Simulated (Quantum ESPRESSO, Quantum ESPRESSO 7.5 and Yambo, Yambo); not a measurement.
## TlSe (GaSe-type monolayer): G0W0 with Yambo, start to end

Wanted: ground state, empty states, screening and self-energy for TlSe (GaSe-type monolayer).

Main program and level: Quantum ESPRESSO 7.5 and Yambo 5.3.0; PBE and many-body steps on it, plane waves.

### Step 1. The structure

The cell holds 4 atoms: 2 Tl and 2 Se. Cell: a = 4.243 Å, b = 4.243 Å, c = 19.000 Å, α = 90.0°, β = 90.0°, γ = 120.0°. Vacuum lies along c.

The structure was relaxed with PBE. The runs that relaxed it are not among those shown. Spin-orbit coupling is left out unless a step names it.

### Step 2. Ground state

This step: Quantum ESPRESSO 7.5; DFT, PBE, plane waves, norm-conserving pseudopotentials.

The ground-state density comes first.

pw.in

```
&control
  calculation = 'scf'
  prefix = 'x'
  outdir = 'o'
  pseudo_dir = 'pseudo'
/
&system
  ibrav = 0
  nat = 4
  ntyp = 2
  ecutwfc = 104.0
  nbnd = 51
  force_symmorphic = .true.
/
&electrons
  conv_thr = 1e-10
  electron_maxstep = 80
  mixing_beta = 0.5
/
ATOMIC_SPECIES
  Tl 204.38 Tl.upf
  Se 78.971 Se.upf
CELL_PARAMETERS angstrom
  4.2425678541 -0.0000000000 0.0000000000
  -2.1212839270 3.6741715389 0.0000000000
  0.0000000000 0.0000000000 19.0000000000
ATOMIC_POSITIONS crystal
  Tl 0.3333333333 0.6666666667 0.5765900507
  Tl 0.3333333333 0.6666666667 0.4234099493
  Se 0.6666666667 0.3333333333 0.6442180539
  Se 0.6666666667 0.3333333333 0.3557819461
K_POINTS automatic
  9 9 1 0 0 0
```

The run is started by

```console
$ OMP_NUM_THREADS=1 mpirun -n 4 pw.x -nk 4 -in pw.in > pw.out
```

What it wrote:

```text
Program PWSCF v.7.5 starts

     This program is part of the open-source Quantum ESPRESSO suite
     for quantum simulation of materials; please cite
         "P. Giannozzi et al., J. Phys.:Condens. Matter 21 395502 (2009);
         "P. Giannozzi et al., J. Phys.:Condens. Matter 29 465901 (2017);
         "P. Giannozzi et al., J. Chem. Phys. 152 154105 (2020);
     in publications or presentations arising from this work. More details at
     Message from routine setup:
     using ibrav=0 with symmetry is DISCOURAGED, use correct ibrav instead

     G-vector sticks info

     bravais-lattice index     =            0
     lattice parameter (alat)  =       8.0173  a.u.
     unit-cell volume          =    1998.6577 (a.u.)^3
     number of atoms/cell      =            4
     number of atomic types    =            2
     number of electrons       =        90.00
     number of Kohn-Sham states=           51
     kinetic-energy cutoff     =     104.0000  Ry
     charge density cutoff     =     416.0000  Ry
     scf convergence threshold =      1.0E-10
     mixing beta               =       0.5000
     number of iterations used =            8  plain     mixing
     Exchange-correlation= PBE
                           (   1   4   3   4   0   0   0)

     celldm(1)=   8.017291  celldm(2)=   0.000000  celldm(3)=   0.000000
     celldm(4)=   0.000000  celldm(5)=   0.000000  celldm(6)=   0.000000

     crystal axes: (cart. coord. in units of alat)
               a(1) = (   1.000000  -0.000000   0.000000 )
               a(2) = (  -0.500000   0.866025   0.000000 )
               a(3) = (   0.000000   0.000000   4.478420 )

     reciprocal axes: (cart. coord. in units 2 pi/alat)
               b(1) = (  1.000000  0.577350 -0.000000 )
               b(2) = (  0.000000  1.154701 -0.000000 )
               b(3) = ( -0.000000 -0.000000  0.223293 )
     Pseudo is Norm-conserving + core correction, Zval = 21.0
     Generated using ONCVPSP code by D. R. Hamann
     Using radial grid of 2026 points,  7 beta functions with:
     Pseudo is Norm-conserving + core correction, Zval = 24.0
     Generated using ONCVPSP code by D. R. Hamann
     Using radial grid of 1214 points,  6 beta functions with:
     Tl               21.00   204.38000     Tl( 1.00)
     Se               24.00    78.97100     Se( 1.00)

     12 Sym. Ops. (no inversion) found

   Cartesian axes

     site n.     atom                  positions (alat units)
         1        Tl     tau(   1) = (  -0.0000000   0.5773503   2.5822123  )
         2        Tl     tau(   2) = (  -0.0000000   0.5773503   1.8962075  )
         3        Se     tau(   3) = (   0.5000000   0.2886751   2.8850789  )
         4        Se     tau(   4) = (   0.5000000   0.2886751   1.5933409  )

     number of k points=    12
                       cart. coord. in units 2pi/alat
        k(    1) = (   0.0000000   0.0000000   0.0000000), wk =   0.0246914
        k(    2) = (   0.0000000   0.1283001   0.0000000), wk =   0.1481481
        k(    3) = (   0.0000000   0.2566001   0.0000000), wk =   0.1481481
        k(    4) = (   0.0000000   0.3849002   0.0000000), wk =   0.1481481
        k(    5) = (   0.0000000   0.5132002   0.0000000), wk =   0.1481481
        k(    6) = (   0.1111111   0.1924501   0.0000000), wk =   0.1481481
        k(    7) = (   0.1111111   0.3207501   0.0000000), wk =   0.2962963
        k(    8) = (   0.1111111   0.4490502   0.0000000), wk =   0.2962963
        k(    9) = (   0.1111111   0.5773503   0.0000000), wk =   0.1481481
        k(   10) = (   0.2222222   0.3849002   0.0000000), wk =   0.1481481
        k(   11) = (   0.2222222   0.5132002   0.0000000), wk =   0.2962963
        k(   12) = (   0.3333333   0.5773503   0.0000000), wk =   0.0493827

     Dense  grid:   286007 G-vectors     FFT dimensions: (  54,  54, 240)

     Initial potential from superposition of free atoms

     starting charge      89.9899, renormalised to      90.0000
     Starting wfcs are   52 randomized atomic wfcs

     per-process dynamical memory:   279.3 Mb

     Self-consistent Calculation

     iteration #  1     ecut=   104.00 Ry     beta= 0.50

     Threshold (ethr) on eigenvalues was too large:
     Diagonalizing with lowered threshold

     total energy              =   -2117.27859727 Ry
     estimated scf accuracy    <       0.14630609 Ry

     iteration #  2     ecut=   104.00 Ry     beta= 0.50

     total energy              =   -2117.29324773 Ry
     estimated scf accuracy    <       0.19211214 Ry

     iteration #  3     ecut=   104.00 Ry     beta= 0.50

     total energy              =   -2117.32998575 Ry
     estimated scf accuracy    <       0.01009855 Ry

     iteration #  4     ecut=   104.00 Ry     beta= 0.50

     total energy              =   -2117.33128861 Ry
     estimated scf accuracy    <       0.00071375 Ry

     iteration #  5     ecut=   104.00 Ry     beta= 0.50

     total energy              =   -2117.33135237 Ry
     estimated scf accuracy    <       0.00005584 Ry

     iteration #  6     ecut=   104.00 Ry     beta= 0.50

     total energy              =   -2117.33136228 Ry
     estimated scf accuracy    <       0.00000224 Ry

     iteration #  7     ecut=   104.00 Ry     beta= 0.50

     total energy              =   -2117.33136280 Ry
     estimated scf accuracy    <       0.00000030 Ry

     iteration #  8     ecut=   104.00 Ry     beta= 0.50

     total energy              =   -2117.33136289 Ry
     estimated scf accuracy    <       0.00000002 Ry

     iteration #  9     ecut=   104.00 Ry     beta= 0.50

     total energy              =   -2117.33136289 Ry
     estimated scf accuracy    <          9.6E-10 Ry

     iteration # 10     ecut=   104.00 Ry     beta= 0.50

     total energy              =   -2117.33136290 Ry
     estimated scf accuracy    <          2.2E-10 Ry

     iteration # 11     ecut=   104.00 Ry     beta= 0.50

     End of self-consistent calculation

          k = 0.0000 0.0000 0.0000 ( 35703 PWs)   bands (ev):

  -207.0762-207.0762-146.5683-146.5683-146.5683-146.5683-146.5177-146.5177
  -126.0663-126.0657 -71.1835 -71.1656 -71.1656 -71.1639 -71.1639 -71.1609
   -46.7467 -46.7467 -46.7467 -46.7467 -46.6983 -46.6983 -46.6983 -46.6983
   -46.6823 -46.6823 -12.3303 -12.2952 -11.0719 -10.8313 -10.8313 -10.6823
   -10.6823 -10.6749 -10.6749 -10.4452 -10.4452 -10.2594  -5.8070  -3.6039
    -0.4601  -0.4601  -0.3725  -0.3725   0.0244   0.5980   2.2598   4.8964
     4.8964   5.1286   5.5501

          k = 0.0000 0.1283 0.0000 ( 35739 PWs)   bands (ev):

  -207.0762-207.0762-146.5683-146.5683-146.5683-146.5683-146.5177-146.5177
  -126.0663-126.0657 -71.1835 -71.1656 -71.1656 -71.1639 -71.1639 -71.1609
   -46.7467 -46.7467 -46.7466 -46.7466 -46.6983 -46.6983 -46.6983 -46.6983
   -46.6823 -46.6823 -12.3149 -12.2816 -11.0726 -10.8305 -10.7825 -10.6701
   -10.6694 -10.6639 -10.6450 -10.4464 -10.4400 -10.2400  -5.7945  -3.7156
    -1.0225  -0.8599  -0.5852  -0.4810   0.1100   1.0758   2.7555   4.2668
     5.0003   5.3010   5.3862

          k = 0.0000 0.2566 0.0000 ( 35727 PWs)   bands (ev):

  -207.0762-207.0762-146.5683-146.5683-146.5683-146.5683-146.5177-146.5177
  -126.0663-126.0657 -71.1835 -71.1656 -71.1656 -71.1639 -71.1639 -71.1609
   -46.7467 -46.7467 -46.7466 -46.7466 -46.6983 -46.6983 -46.6983 -46.6983
   -46.6822 -46.6822 -12.2835 -12.2521 -11.0694 -10.8308 -10.7289 -10.6395
   -10.6332 -10.5720 -10.5636 -10.4489 -10.3969 -10.1780  -5.8146  -4.0974
    -1.7970  -1.3302  -0.8760  -0.7353   0.0261   1.4719   2.9400   4.1922
     4.8778   5.1836   5.6713

          k = 0.0000 0.3849 0.0000 ( 35784 PWs)   bands (ev):

     [... further k-points ...]

     highest occupied, lowest unoccupied level (ev):     0.1100    0.5980

!    total energy              =   -2117.33136290 Ry
     estimated scf accuracy    <          4.7E-11 Ry

     The total energy is the sum of the following terms:
     one-electron contribution =   -5557.04493618 Ry
     hartree contribution      =    2699.17380294 Ry
     xc contribution           =    -252.97541025 Ry
     ewald contribution        =     993.51518060 Ry

     convergence has been achieved in  11 iterations

     XML data file, charge density, pseudopotentials, collected wavefunctions

=------------------------------------------------------------------------------=
   JOB DONE.
=------------------------------------------------------------------------------=
```

Elapsed: 2.6 min, on 4 MPI ranks of Arm Neoverse V1, shared host; peak memory 1.8 GiB.

This step gave:

| Item | Value |
| --- | --- |
| total energy | -28807.7608 eV |
| gap | 0.4880 eV |
| k of the valence top | 0, 0.1111, 0 |
| k of the conduction bottom | 0, 0, 0 |
| least direct gap | 0.5736 eV |

The gap is indirect, with the least direct gap 0.09 eV higher.

### Step 3. Bands along the symmetry lines

Levels along a band path, at the cheap level, show where the edges lie and whether the meshes to come will hold them.

pw.in

```
&control
  calculation = 'bands'
  prefix = 'x'
  outdir = 'o'
  pseudo_dir = 'pseudo'
/
&system
  ibrav = 0
  nat = 4
  ntyp = 2
  ecutwfc = 104.0
  nbnd = 51
  force_symmorphic = .true.
/
&electrons
  conv_thr = 1e-9
  electron_maxstep = 80
  diago_full_acc = .true.
  diago_thr_init = 5e-6
/
ATOMIC_SPECIES
  Tl 204.38 Tl.upf
  Se 78.971 Se.upf
CELL_PARAMETERS angstrom
  4.2425678541 -0.0000000000 0.0000000000
  -2.1212839270 3.6741715389 0.0000000000
  0.0000000000 0.0000000000 19.0000000000
ATOMIC_POSITIONS crystal
  Tl 0.3333333333 0.6666666667 0.5765900507
  Tl 0.3333333333 0.6666666667 0.4234099493
  Se 0.6666666667 0.3333333333 0.6442180539
  Se 0.6666666667 0.3333333333 0.3557819461
K_POINTS crystal
  25
  0.00000000 0.00000000 0.00000000 1
  0.06250000 0.00000000 0.00000000 1
  0.12500000 0.00000000 0.00000000 1
  0.18750000 0.00000000 0.00000000 1
  0.25000000 0.00000000 0.00000000 1
  0.31250000 0.00000000 0.00000000 1
  0.37500000 0.00000000 0.00000000 1
  0.43750000 0.00000000 0.00000000 1
  0.50000000 0.00000000 0.00000000 1
  0.47916667 0.04166667 0.00000000 1
  0.45833333 0.08333333 0.00000000 1
  0.43750000 0.12500000 0.00000000 1
  0.41666666 0.16666666 0.00000000 1
  0.39583333 0.20833333 0.00000000 1
  0.37500000 0.25000000 0.00000000 1
  0.35416666 0.29166666 0.00000000 1
  0.33333333 0.33333333 0.00000000 1
  0.29166666 0.29166666 0.00000000 1
  0.25000000 0.25000000 0.00000000 1
  0.20833333 0.20833333 0.00000000 1
  0.16666666 0.16666666 0.00000000 1
  0.12500000 0.12500000 0.00000000 1
  0.08333333 0.08333333 0.00000000 1
  0.04166667 0.04166667 0.00000000 1
  0.00000000 0.00000000 0.00000000 1
```

What it wrote:

```text
[banner, memory and clock lines left out]
Program PWSCF v.7.5 starts

     Atomic positions and unit cell read from directory:
     o/x.save/

     Message from routine setup:
     using ibrav=0 with symmetry is DISCOURAGED, use correct ibrav instead

     G-vector sticks info

     bravais-lattice index     =            0
     lattice parameter (alat)  =       8.0173  a.u.
     unit-cell volume          =    1998.6577 (a.u.)^3
     number of atoms/cell      =            4
     number of atomic types    =            2
     number of electrons       =        90.00
     number of Kohn-Sham states=           51
     kinetic-energy cutoff     =     104.0000  Ry
     charge density cutoff     =     416.0000  Ry
     Exchange-correlation= PBE
                           (   1   4   3   4   0   0   0)

     celldm(1)=   8.017291  celldm(2)=   0.000000  celldm(3)=   0.000000
     celldm(4)=   0.000000  celldm(5)=   0.000000  celldm(6)=   0.000000

     crystal axes: (cart. coord. in units of alat)
               a(1) = (   1.000000  -0.000000   0.000000 )
               a(2) = (  -0.500000   0.866025   0.000000 )
               a(3) = (   0.000000   0.000000   4.478420 )

     reciprocal axes: (cart. coord. in units 2 pi/alat)
               b(1) = (  1.000000  0.577350 -0.000000 )
               b(2) = (  0.000000  1.154701 -0.000000 )
               b(3) = ( -0.000000 -0.000000  0.223293 )
     Pseudo is Norm-conserving + core correction, Zval = 21.0
     Generated using ONCVPSP code by D. R. Hamann
     Using radial grid of 2026 points,  7 beta functions with:
     Pseudo is Norm-conserving + core correction, Zval = 24.0
     Generated using ONCVPSP code by D. R. Hamann
     Using radial grid of 1214 points,  6 beta functions with:
     Tl               21.00   204.38000     Tl( 1.00)
     Se               24.00    78.97100     Se( 1.00)

     12 Sym. Ops. (no inversion) found

   Cartesian axes

     site n.     atom                  positions (alat units)
         1        Tl     tau(   1) = (  -0.0000000   0.5773503   2.5822123  )
         2        Tl     tau(   2) = (  -0.0000000   0.5773503   1.8962075  )
         3        Se     tau(   3) = (   0.5000000   0.2886751   2.8850789  )
         4        Se     tau(   4) = (   0.5000000   0.2886751   1.5933409  )

     number of k points=    25
                       cart. coord. in units 2pi/alat
        k(    1) = (   0.0000000   0.0000000   0.0000000), wk =   0.0800000
        k(    2) = (   0.0625000   0.0360844   0.0000000), wk =   0.0800000
        k(    3) = (   0.1250000   0.0721688   0.0000000), wk =   0.0800000
[...]
[... 13 further rows ...]
        k(   24) = (   0.0416667   0.0721688   0.0000000), wk =   0.0800000
        k(   25) = (   0.0000000   0.0000000   0.0000000), wk =   0.0800000

     Dense  grid:   286007 G-vectors     FFT dimensions: (  54,  54, 240)

     The potential is recalculated from file :
     o/x.save/charge-density

     Starting wfcs are   52 randomized atomic wfcs

     Band Structure Calculation

     End of band structure calculation

          k = 0.0000 0.0000 0.0000 ( 35703 PWs)   bands (ev):

  -207.0762-207.0762-146.5683-146.5683-146.5683-146.5683-146.5176-146.5176
  -126.0662-126.0656 -71.1834 -71.1655 -71.1655 -71.1638 -71.1638 -71.1608
   -46.7466 -46.7466 -46.7466 -46.7466 -46.6982 -46.6982 -46.6982 -46.6982
   -46.6823 -46.6823 -12.3303 -12.2952 -11.0719 -10.8312 -10.8312 -10.6822
   -10.6822 -10.6748 -10.6748 -10.4451 -10.4451 -10.2593  -5.8069  -3.6038
[...]
4.8964   5.1286   5.5501

          k = 0.0625 0.0361 0.0000 ( 35725 PWs)   bands (ev):

  -207.0762-207.0762-146.5683-146.5683-146.5683-146.5683-146.5176-146.5176
  -126.0662-126.0656 -71.1834 -71.1655 -71.1655 -71.1638 -71.1638 -71.1608
[...]
4.9323   5.2030   5.5236

          k = 0.1250 0.0722 0.0000 ( 35749 PWs)   bands (ev):

  -207.0762-207.0762-146.5683-146.5683-146.5683-146.5683-146.5176-146.5176
  -126.0662-126.0656 -71.1834 -71.1655 -71.1655 -71.1638 -71.1638 -71.1608
[...]
5.0235   5.3228   5.3356

[...]
k = 0.0417 0.0722 0.0000 ( 35725 PWs)   bands (ev):

  -207.0762-207.0762-146.5683-146.5683-146.5683-146.5683-146.5176-146.5176
  -126.0662-126.0656 -71.1834 -71.1655 -71.1655 -71.1638 -71.1638 -71.1608
[...]
4.9421   5.2206   5.5095

          k = 0.0000 0.0000 0.0000 ( 35703 PWs)   bands (ev):

  -207.0762-207.0762-146.5683-146.5683-146.5683-146.5683-146.5176-146.5176
  -126.0662-126.0656 -71.1834 -71.1655 -71.1655 -71.1638 -71.1638 -71.1608
[...]
-10.6822 -10.6748 -10.6748 -10.4451 -10.4451 -10.2593  -5.8069  -3.6038
    -0.4601  -0.4601  -0.3725  -0.3725   0.0244   0.5981   2.2598   4.8964
     4.8964   5.1286   5.5501

     XML data file, pseudopotentials, collected wavefunctions
```

Run time: 72 s. Hardware: 4 MPI ranks; peak memory 1.4 GiB; 4.8 min of CPU time.

This step gave:

* gap: 0.4846 eV
* k of the valence top: 0.0833, 0.0833, 0
* k of the conduction bottom: 0, 0, 0
* least direct gap: 0.5736 eV

The gap is 0.485 eV, −0.003 eV from the run before at this level.

Electronic bands along the path, in eV, zero at the top of the highest filled band:

```csv
point,band 42,band 43,band 44,band 45,band 46,band 47,band 48,band 49
Γ,-0.57,-0.49,-0.49,-0.09,0.48,2.15,4.78,4.78
halfway,-1.50,-1.07,-0.92,-0.15,1.38,2.72,4.22,4.67
M,-1.49,-1.49,-1.29,-0.89,1.05,2.39,4.33,4.41
halfway,-2.00,-1.72,-1.25,-0.94,1.42,2.88,4.33,4.80
K,-2.39,-1.55,-1.19,-1.15,1.62,2.99,4.07,5.13
halfway,-1.52,-1.46,-1.29,-0.20,1.56,3.22,3.93,4.80
Γ,-0.57,-0.49,-0.49,-0.09,0.48,2.15,4.78,4.78
```

(Part 1 of 3 ends here.)

[Paths, hosts, dates, memory and timing lines, banners, echoed tables and standing remarks are left out of the program output.]

[Logs are printed without paths, hosts, clocks, repeated set-up lines and the standing remarks that a program may print on its own settings, such as how far it seeks lower states.]

[Runs of the session that timed out or met a known fault of the program may be left out.]

[Hosts, paths, dates, database ids (printed as entryN), source tags and the programs' standing remarks are cut or masked in the printed files.]
